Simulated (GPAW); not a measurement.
# Screening of a field by 1T-MnI2 monolayer

Aim: the dipole that a field along the normal induces in 1T-MnI2 monolayer.

Main program and level: GPAW 26.7.0; GPAW, PAW setups; layer in a repeated cell with vacuum, relaxation of atoms and in-plane cell, in the first sound run; inputs show where later runs differ.

## (1) Set-up

The cell holds 3 atoms: 2 I and 1 Mn. Cell: a = 3.798 Å, b = 3.798 Å, c = 21.253 Å, α = 90.0°, β = 90.0°, γ = 120.0°. Vacuum lies along c.

## (2) Relaxation

The atoms are relaxed first, since the surface dipole, and with it the work function, follows the positions of the outer layers.

run.py reads:

```python
import json
import numpy as np
from ase import Atoms
from ase.filters import FrechetCellFilter
from ase.optimize import BFGS
from gpaw import GPAW, PW

slab = Atoms(
    ['I', 'Mn', 'I'],
    positions=[
        [1.89923, 1.09652, 9.00000],
        [0.00000, 0.00000, 10.62672],
        [-0.00000, 2.19304, 12.25344]],
    cell=[[3.79845, 0.0, 0.0], [-1.89923, 3.28956, 0.0], [0.0, 0.0, 21.2534]],
    pbc=[True, True, True],
    magmoms=[0.0, 4.0, 0.0])

slab.calc = GPAW(mode=PW(600), xc='PBE', kpts={'size': (9, 9, 1), 'gamma': True},
                 occupations={'name': 'fermi-dirac', 'width': 0.05}, nbands='160%',
                 convergence={'density': 1e-05}, maxiter=200,
                 symmetry={'tolerance': 1e-3}, txt='slab.txt')
result = {}
# The in-plane cell is free; stress needs a cell that repeats along all three vectors
path = []
opt = BFGS(FrechetCellFilter(slab, mask=[1, 1, 0, 0, 0, 1]), maxstep=0.2)
opt.attach(lambda: path.append((slab.get_potential_energy(), slab.positions.tolist(), slab.get_forces().tolist())))
result['relaxed'] = bool(opt.run(fmax=0.02, steps=45))
result['path'] = path
result['cell'] = slab.cell.tolist()
print('in-plane lattice', slab.cell.cellpar().round(4)[[0, 1, 5]])
energy = slab.get_potential_energy()
fermi = slab.calc.get_fermi_level()
v = slab.calc.get_electrostatic_potential().mean((0, 1)) - fermi
n = slab.calc.get_pseudo_density().mean((0, 1))
L = slab.cell[2, 2]
z = np.arange(len(v)) * L / len(v)
low, high = slab.positions[:, 2].min(), slab.positions[:, 2].max()
below, above = np.interp([low - 6.8, high + 6.8], z, v)
slopes = [np.interp(x, z, np.gradient(v, z)) for x in (low - 6.8, high + 6.8)]
eps = np.array([[slab.calc.get_eigenvalues(k, s) for k in range(len(slab.calc.get_ibz_k_points()))]
                for s in range(slab.calc.get_number_of_spins())]) - fermi
top, bottom = eps[eps < 0].max(), eps[eps > 0].min()
dipole = slab.get_dipole_moment()[2]
print(f'energy {energy:.4f} eV, Fermi level {fermi:.4f} eV, dipole {dipole:.5f} e A')
print(f'potential 6.8 A off the faces, from the Fermi level: lower {below:.4f} eV, upper {above:.4f} eV')
print(f'slope of the potential there: lower {slopes[0]:.5f}, upper {slopes[1]:.5f} eV/A')
print(f'nearest levels on the mesh: {top:.4f} and {bottom:.4f} eV')
print('magnetic moment', round(slab.get_magnetic_moment(), 3))
result.update(energy=energy, fermi=fermi, dipole=dipole, below=below, above=above, slopes=slopes, edges=[top, bottom],
              z=z.tolist(), v=v.tolist(), n=n.tolist(), positions=slab.positions.tolist(),
              forces=slab.get_forces(apply_constraint=False).tolist(), moments=slab.get_magnetic_moments().tolist())
json.dump(result, open('result.json', 'w'))
```

Launch:

```
> OMP_NUM_THREADS=1 OPENBLAS_NUM_THREADS=1 python run.py
```

Output:

```text
Step          Energy          fmax
BFGS:    0      -13.401963        1.993718
BFGS:    1      -13.544411        1.693580
BFGS:    2      -13.897393        0.392108
BFGS:    3      -13.911004        0.218784
BFGS:    4      -13.915048        0.260235
BFGS:    5      -13.920621        0.274861
BFGS:    6      -13.930262        0.238655
BFGS:    7      -13.938967        0.133013
BFGS:    8      -13.942410        0.048568
BFGS:    9      -13.942815        0.009474
in-plane lattice [  4.1662   4.1662 120.    ]
energy -13.9428 eV, Fermi level -2.0101 eV, dipole 0.00063 e A
potential 6.8 A off the faces, from the Fermi level: lower 4.8868 eV, upper 4.8856 eV
slope of the potential there: lower 0.00025, upper 0.00030 eV/A
nearest levels on the mesh: -0.5895 and 0.6176 eV
magnetic moment 5.0
```

Elapsed: 18 min, on 1 thread of Arm Neoverse V2, shared host; peak memory 0.63 GiB.

Numbers from this step:

| Item | Value |
| --- | --- |
| dipole along the normal | 6.28e-4 e·Å |
| levels nearest the Fermi level on the mesh | -0.5895, 0.6176 eV from the Fermi level |
| site moments | 0.08030, 4.278, 0.08030 μB |
| sum of the site moments | 4.438 μB |

The electrostatic potential energy of an electron (without an applied field's), less the Fermi level, planar mean by z:

| z (Å) | electrostatic potential energy of an electron (without an applied field's), less the Fermi level, planar mean (eV) |
| --- | --- |
| 0.0 | 4.89 |
| 0.5 | 4.89 |
| 1.0 | 4.89 |
| 1.5 | 4.89 |
| 2.0 | 4.89 |
| 2.5 | 4.89 |
| 3.0 | 4.89 |
| 3.5 | 4.89 |
| 4.0 | 4.89 |
| 4.5 | 4.89 |
| 5.0 | 4.89 |
| 5.5 | 4.89 |
| 6.0 | 4.88 |
| 6.5 | 4.85 |
| 7.0 | 4.73 |
| 7.5 | 4.20 |
| 8.0 | 1.95 |
| 8.5 | -5.95 |
| 9.0 | -14.6 |
| 9.5 | -6.33 |
| 10.0 | -2.64 |
| 10.5 | -6.32 |
| 11.0 | -4.35 |
| 11.5 | -3.06 |
| 12.0 | -11.4 |
| 12.5 | -12.0 |
| 13.0 | -1.03 |
| 13.5 | 3.44 |
| 14.0 | 4.55 |
| 14.5 | 4.81 |
| 15.0 | 4.87 |
| 15.5 | 4.88 |
| 16.0 | 4.88 |
| 16.5 | 4.88 |
| 17.0 | 4.88 |
| 17.5 | 4.89 |
| 18.0 | 4.89 |
| 18.5 | 4.89 |
| 19.0 | 4.89 |
| 19.5 | 4.89 |
| 20.0 | 4.89 |
| 20.5 | 4.89 |
| 21.0 | 4.89 |

Table of pseudo valence density, planar mean by z:

| z (Å) | pseudo valence density, planar mean (e/Å³) |
| --- | --- |
| 5.5 | 9.2e-5 |
| 6.0 | 4.0e-4 |
| 6.5 | 0.00175 |
| 7.0 | 0.00766 |
| 7.5 | 0.0331 |
| 8.0 | 0.125 |
| 8.5 | 0.257 |
| 9.0 | 0.133 |
| 9.5 | 0.294 |
| 10.0 | 0.309 |
| 10.5 | 1.10 |
| 11.0 | 0.617 |
| 11.5 | 0.275 |
| 12.0 | 0.228 |
| 12.5 | 0.187 |
| 13.0 | 0.207 |
| 13.5 | 0.0677 |
| 14.0 | 0.0163 |
| 14.5 | 0.00370 |
| 15.0 | 8.4e-4 |
| 15.5 | 1.9e-4 |
| 16.0 | 4.4e-5 |

Site moment by atom:

| atom | site moment (μB) |
| --- | --- |
| I1 | 0.08 |
| Mn2 | 4.28 |
| I3 | 0.08 |

The relaxation lowered the energy of the cell by 0.543 eV (energies extrapolated to zero smearing; the optimiser's log prints free energies). The largest force left on a free atom is 6.3e-4 eV/Å.

## (3) Plane waves, PBE

The work function is the vacuum plateau of the electrostatic potential less the Fermi level; a dipole layer lets the two faces have plateaus of their own.

This step: GPAW, PAW setups; slab in vacuum (GPAW 26.7.0).

The cell differs from the one that the last finished run ended in (c 21.253 → 21.302 Å).

Changes to run.py since step 2:

```diff
@@ -3,4 +3,2 @@
 from ase import Atoms
-from ase.filters import FrechetCellFilter
-from ase.optimize import BFGS
 from gpaw import GPAW, PW
@@ -10,22 +8,15 @@
     positions=[
-        [1.89923, 1.09652, 9.00000],
-        [0.00000, 0.00000, 10.62672],
-        [-0.00000, 2.19304, 12.25344]],
-    cell=[[3.79845, 0.0, 0.0], [-1.89923, 3.28956, 0.0], [0.0, 0.0, 21.2534]],
-    pbc=[True, True, True],
+        [2.08311, 1.20268, 9.00000],
+        [-0.00000, 0.00000, 10.65107],
+        [0.00000, 2.40536, 12.30215]],
+    cell=[[4.1662, 0.0, 0.0], [-2.08311, 3.60804, 0.0], [0.0, 0.0, 21.3021]],
+    pbc=[True, True, False],
     magmoms=[0.0, 4.0, 0.0])
 
-slab.calc = GPAW(mode=PW(600), xc='PBE', kpts={'size': (9, 9, 1), 'gamma': True},
+slab.calc = GPAW(mode=PW(400), xc='PBE', kpts={'size': (9, 9, 1), 'gamma': True},
                  occupations={'name': 'fermi-dirac', 'width': 0.05}, nbands='160%',
                  convergence={'density': 1e-05}, maxiter=200,
+                 poissonsolver={'dipolelayer': 'xy'},
                  symmetry={'tolerance': 1e-3}, txt='slab.txt')
 result = {}
-# The in-plane cell is free; stress needs a cell that repeats along all three vectors
-path = []
-opt = BFGS(FrechetCellFilter(slab, mask=[1, 1, 0, 0, 0, 1]), maxstep=0.2)
-opt.attach(lambda: path.append((slab.get_potential_energy(), slab.positions.tolist(), slab.get_forces().tolist())))
-result['relaxed'] = bool(opt.run(fmax=0.02, steps=45))
-result['path'] = path
-result['cell'] = slab.cell.tolist()
-print('in-plane lattice', slab.cell.cellpar().round(4)[[0, 1, 5]])
 energy = slab.get_potential_energy()
```

Output:

```text
energy -13.9275 eV, Fermi level -2.0162 eV, dipole 0.00070 e A
potential 6.8 A off the faces, from the Fermi level: lower 4.8893 eV, upper 4.8823 eV
slope of the potential there: lower -0.00003, upper 0.00003 eV/A
nearest levels on the mesh: -0.5888 and 0.6168 eV
magnetic moment 5.0
```

The job ended after 66 s (1 thread; peak memory 0.3 GiB).

Numbers from this step:

| Property | Result |
| --- | --- |
| dipole along the normal | 7.05e-4 e·Å |
| levels nearest the Fermi level on the mesh | -0.5888, 0.6168 eV from the Fermi level |
| upper work function | 4.882 eV |
| lower work function | 4.889 eV |
| site moments | 0.08022, 4.277, 0.08022 μB |
| upper ionisation energy | 5.471 eV |
| sum of the site moments | 4.437 μB |

Table of electrostatic potential energy of an electron (without an applied field's), less the Fermi level, planar mean by z:

z (Å), electrostatic potential energy of an electron (without an applied field's), less the Fermi level, planar mean (eV) and a bar from the least value:
```
        0        4.9 ##############################
        1        4.9 ##############################
        2        4.9 ##############################
        3        4.9 ##############################
        4        4.9 ##############################
        5        4.9 ##############################
        6        4.9 ##############################
        7        4.7 ##############################
        8        2.1 ##########################
        9      -14.5 
       10       -2.6 ##################
       11       -4.6 ###############
       12      -10.9 ######
       13       -1.4 ####################
       14        4.5 #############################
       15        4.9 ##############################
       16        4.9 ##############################
       17        4.9 ##############################
       18        4.9 ##############################
       19        4.9 ##############################
       20        4.9 ##############################
       21        4.9 ##############################
```

The pseudo valence density, planar mean oscillates, so the rows of the table below give means over windows of 1 Å about each position, cut where the curve ends. Its maxima inside the range that stand out by 2 % of the span (Å: e/Å³): 8.5: 0.257, 9.6: 0.296, 10.7: 1.22, 11.7: 0.296, 12.8: 0.257. Its minima: 8.9: 0.131, 9.8: 0.269, 11.5: 0.269, 12.4: 0.131.

Pseudo valence density, planar mean against z; means over each step:

| z (Å) | pseudo valence density, planar mean (e/Å³) |
| --- | --- |
| 5 | 2.8e-5 |
| 6 | 5.5e-4 |
| 7 | 0.0105 |
| 8 | 0.130 |
| 9 | 0.206 |
| 10 | 0.453 |
| 11 | 0.696 |
| 12 | 0.226 |
| 13 | 0.181 |
| 14 | 0.0252 |
| 15 | 0.00130 |
| 16 | 7.0e-5 |

The layer is gapped, so the Fermi level lies somewhere inside the gap, set by smearing and numerics, and these work functions are no property of the material; the band edges below the vacuum level are. The potential is flat to 3.2e-5 eV/Å where it is read, so the vacuum is wide enough.

## (4) In a field

A uniform field along the normal polarises the slab; the atoms stay fixed, so this is the electronic response alone.

Changes to run.py since step 3:

```diff
@@ -4,2 +4,3 @@
 from gpaw import GPAW, PW
+from gpaw.external import ConstantElectricField
 
@@ -19,2 +20,3 @@
                  poissonsolver={'dipolelayer': 'xy'},
+                 external=ConstantElectricField(-0.2, [0, 0, 1]),
                  symmetry={'tolerance': 1e-3}, txt='slab.txt')
```

Output:

```text
energy -13.9363 eV, Fermi level -2.0176 eV, dipole -0.08855 e A
potential 6.8 A off the faces, from the Fermi level: lower 4.3552 eV, upper 5.4211 eV
slope of the potential there: lower -0.00003, upper 0.00004 eV/A
nearest levels on the mesh: -0.5884 and 0.6162 eV
magnetic moment 5.0
```

Elapsed: 4.5 min, on 1 thread; peak memory 0.47 GiB.

This step gave:

```
dipole along the normal                                         : -0.08855 e·Å
levels nearest the Fermi level on the mesh                      : -0.5884, 0.6162 eV from the Fermi level
site moments                                                    : 0.08167, 4.276, 0.07875 μB
potential below the slab, the applied field's own ramp left out : 4.355 eV from the Fermi level
potential above the slab, the applied field's own ramp left out : 5.421 eV from the Fermi level
```

Electrostatic potential energy of an electron (without an applied field's), less the Fermi level, planar mean against z:

| z (Å) | electrostatic potential energy of an electron (without an applied field's), less the Fermi level, planar mean (eV) |
| --- | --- |
| 0.0 | 4.89 |
| 0.5 | 4.36 |
| 1.0 | 4.36 |
| 1.5 | 4.36 |
| 2.0 | 4.36 |
| 2.5 | 4.36 |
| 3.0 | 4.36 |
| 3.5 | 4.36 |
| 4.0 | 4.36 |
| 4.5 | 4.36 |
| 5.0 | 4.35 |
| 5.5 | 4.35 |
| 6.0 | 4.35 |
| 6.5 | 4.33 |
| 7.0 | 4.22 |
| 7.5 | 3.75 |
| 8.0 | 1.69 |
| 8.5 | -5.79 |
| 9.0 | -14.8 |
| 9.5 | -7.00 |
| 10.0 | -2.67 |
| 10.5 | -6.20 |
| 11.0 | -4.52 |
| 11.5 | -2.73 |
| 12.0 | -10.7 |
| 12.5 | -12.1 |
| 13.0 | -1.01 |
| 13.5 | 3.80 |
| 14.0 | 5.04 |
| 14.5 | 5.33 |
| 15.0 | 5.40 |
| 15.5 | 5.42 |
| 16.0 | 5.42 |
| 16.5 | 5.42 |
| 17.0 | 5.42 |
| 17.5 | 5.42 |
| 18.0 | 5.42 |
| 18.5 | 5.42 |
| 19.0 | 5.42 |
| 19.5 | 5.42 |
| 20.0 | 5.42 |
| 20.5 | 5.42 |
| 21.0 | 5.31 |

Force by atom:

| atom | x (eV/Å) | y (eV/Å) | z (eV/Å) | size |
| --- | --- | --- | --- | --- |
| I1 | 0.0000 | -0.0003 | 0.0291 | 0.0291 |
| Mn2 | 0.0000 | 0.0000 | -0.0637 | 0.0637 |
| I3 | 0.0000 | 0.0003 | 0.0346 | 0.0346 |

The dipole is now -0.0885 e Å, against 7.0e-4 in the run without a field.

## (5) Field on

Changes to run.py since step 4:

```diff
@@ -20,3 +20,3 @@
                  poissonsolver={'dipolelayer': 'xy'},
-                 external=ConstantElectricField(-0.2, [0, 0, 1]),
+                 external=ConstantElectricField(-0.1, [0, 0, 1]),
                  symmetry={'tolerance': 1e-3}, txt='slab.txt')
```

Output:

```text
energy -13.9296 eV, Fermi level -2.0165 eV, dipole -0.04427 e A
potential 6.8 A off the faces, from the Fermi level: lower 4.6199 eV, upper 5.1528 eV
slope of the potential there: lower -0.00004, upper 0.00004 eV/A
nearest levels on the mesh: -0.5888 and 0.6165 eV
magnetic moment 5.0
```

The job ended after 4.3 min (1 thread; peak memory 0.47 GiB).

Numbers from this step:

| Quantity | Value |
| --- | --- |
| dipole along the normal | -0.04427 e·Å |
| levels nearest the Fermi level on the mesh | -0.5888, 0.6165 eV from the Fermi level |
| site moments | 0.08094, 4.277, 0.07948 μB |
| potential below the slab, the applied field's own ramp left out | 4.620 eV from the Fermi level |
| potential above the slab, the applied field's own ramp left out | 5.153 eV from the Fermi level |

Electrostatic potential energy of an electron (without an applied field's), less the Fermi level, planar mean against z:

| z (Å) | electrostatic potential energy of an electron (without an applied field's), less the Fermi level, planar mean (eV) |
| --- | --- |
| 0.0 | 4.89 |
| 0.5 | 4.62 |
| 1.0 | 4.62 |
| 1.5 | 4.62 |
| 2.0 | 4.62 |
| 2.5 | 4.62 |
| 3.0 | 4.62 |
| 3.5 | 4.62 |
| 4.0 | 4.62 |
| 4.5 | 4.62 |
| 5.0 | 4.62 |
| 5.5 | 4.62 |
| 6.0 | 4.61 |
| 6.5 | 4.59 |
| 7.0 | 4.48 |
| 7.5 | 3.99 |
| 8.0 | 1.91 |
| 8.5 | -5.60 |
| 9.0 | -14.6 |
| 9.5 | -6.90 |
| 10.0 | -2.61 |
| 10.5 | -6.19 |
| 11.0 | -4.55 |
| 11.5 | -2.81 |
| 12.0 | -10.8 |
| 12.5 | -12.3 |
| 13.0 | -1.22 |
| 13.5 | 3.57 |
| 14.0 | 4.78 |
| 14.5 | 5.07 |
| 15.0 | 5.13 |
| 15.5 | 5.15 |
| 16.0 | 5.15 |
| 16.5 | 5.15 |
| 17.0 | 5.15 |
| 17.5 | 5.15 |
| 18.0 | 5.15 |
| 18.5 | 5.15 |
| 19.0 | 5.15 |
| 19.5 | 5.15 |
| 20.0 | 5.15 |
| 20.5 | 5.15 |
| 21.0 | 5.10 |

The dipole is now -0.0443 e Å, against 7.0e-4 in the run without a field.

## (6) Field on

Changes to run.py since step 5:

```diff
@@ -20,3 +20,3 @@
                  poissonsolver={'dipolelayer': 'xy'},
-                 external=ConstantElectricField(-0.1, [0, 0, 1]),
+                 external=ConstantElectricField(-0.05, [0, 0, 1]),
                  symmetry={'tolerance': 1e-3}, txt='slab.txt')
```

Output:

```text
energy -13.9280 eV, Fermi level -2.0162 eV, dipole -0.02213 e A
potential 6.8 A off the faces, from the Fermi level: lower 4.7527 eV, upper 5.0192 eV
slope of the potential there: lower -0.00004, upper 0.00004 eV/A
nearest levels on the mesh: -0.5889 and 0.6166 eV
magnetic moment 5.0
```

It took 4.3 min on 1 thread; peak memory 0.47 GiB.

## (7) In a field

Changes to run.py since step 6:

```diff
@@ -20,3 +20,3 @@
                  poissonsolver={'dipolelayer': 'xy'},
-                 external=ConstantElectricField(-0.05, [0, 0, 1]),
+                 external=ConstantElectricField(0.05, [0, 0, 1]),
                  symmetry={'tolerance': 1e-3}, txt='slab.txt')
```

Output:

```text
energy -13.9280 eV, Fermi level -2.0162 eV, dipole 0.02213 e A
potential 6.8 A off the faces, from the Fermi level: lower 5.0192 eV, upper 4.7528 eV
slope of the potential there: lower -0.00004, upper 0.00004 eV/A
nearest levels on the mesh: -0.5889 and 0.6166 eV
magnetic moment 5.0
```

The job ended after 4.3 min (1 thread; peak memory 0.47 GiB).

## (8) Field on

Changes to run.py since step 7:

```diff
@@ -20,3 +20,3 @@
                  poissonsolver={'dipolelayer': 'xy'},
-                 external=ConstantElectricField(0.05, [0, 0, 1]),
+                 external=ConstantElectricField(0.1, [0, 0, 1]),
                  symmetry={'tolerance': 1e-3}, txt='slab.txt')
```

Output:

```text
energy -13.9296 eV, Fermi level -2.0165 eV, dipole 0.04426 e A
potential 6.8 A off the faces, from the Fermi level: lower 5.1528 eV, upper 4.6200 eV
slope of the potential there: lower -0.00004, upper 0.00004 eV/A
nearest levels on the mesh: -0.5888 and 0.6165 eV
magnetic moment 5.0
```

Run time: 4.3 min. Hardware: 1 thread; peak memory 0.47 GiB.

The dipole is now 0.0443 e Å, against 7.0e-4 in the run without a field.

## (9) In a field

Changes to run.py since step 8:

```diff
@@ -20,3 +20,3 @@
                  poissonsolver={'dipolelayer': 'xy'},
-                 external=ConstantElectricField(0.1, [0, 0, 1]),
+                 external=ConstantElectricField(0.2, [0, 0, 1]),
                  symmetry={'tolerance': 1e-3}, txt='slab.txt')
```

Output:

```text
energy -13.9363 eV, Fermi level -2.0176 eV, dipole 0.08855 e A
potential 6.8 A off the faces, from the Fermi level: lower 5.4211 eV, upper 4.3552 eV
slope of the potential there: lower -0.00004, upper 0.00003 eV/A
nearest levels on the mesh: -0.5884 and 0.6162 eV
magnetic moment 5.0
```

The job ended after 4.5 min (1 thread; peak memory 0.47 GiB).

Electrostatic potential energy of an electron (without an applied field's), less the Fermi level, planar mean against z:

| z (Å) | electrostatic potential energy of an electron (without an applied field's), less the Fermi level, planar mean (eV) |
| --- | --- |
| 0.0 | 4.89 |
| 0.5 | 5.42 |
| 1.0 | 5.42 |
| 1.5 | 5.42 |
| 2.0 | 5.42 |
| 2.5 | 5.42 |
| 3.0 | 5.42 |
| 3.5 | 5.42 |
| 4.0 | 5.42 |
| 4.5 | 5.42 |
| 5.0 | 5.42 |
| 5.5 | 5.42 |
| 6.0 | 5.41 |
| 6.5 | 5.38 |
| 7.0 | 5.26 |
| 7.5 | 4.74 |
| 8.0 | 2.59 |
| 8.5 | -5.02 |
| 9.0 | -14.2 |
| 9.5 | -6.60 |
| 10.0 | -2.45 |
| 10.5 | -6.15 |
| 11.0 | -4.63 |
| 11.5 | -3.02 |
| 12.0 | -11.2 |
| 12.5 | -12.8 |
| 13.0 | -1.84 |
| 13.5 | 2.85 |
| 14.0 | 4.02 |
| 14.5 | 4.28 |
| 15.0 | 4.34 |
| 15.5 | 4.35 |
| 16.0 | 4.35 |
| 16.5 | 4.35 |
| 17.0 | 4.36 |
| 17.5 | 4.36 |
| 18.0 | 4.36 |
| 18.5 | 4.36 |
| 19.0 | 4.36 |
| 19.5 | 4.36 |
| 20.0 | 4.36 |
| 20.5 | 4.36 |
| 21.0 | 4.47 |

The dipole is now 0.0885 e Å, against 7.0e-4 in the run without a field.

[end of part 1 of 2]

[Logs are printed without paths, hosts, clocks, repeated set-up lines and the standing remarks that a program may print on its own settings, such as how far it seeks lower states.]

[Hosts, paths, dates, database ids (printed as entryN), source tags and the programs' standing remarks are cut or masked in the printed files.]
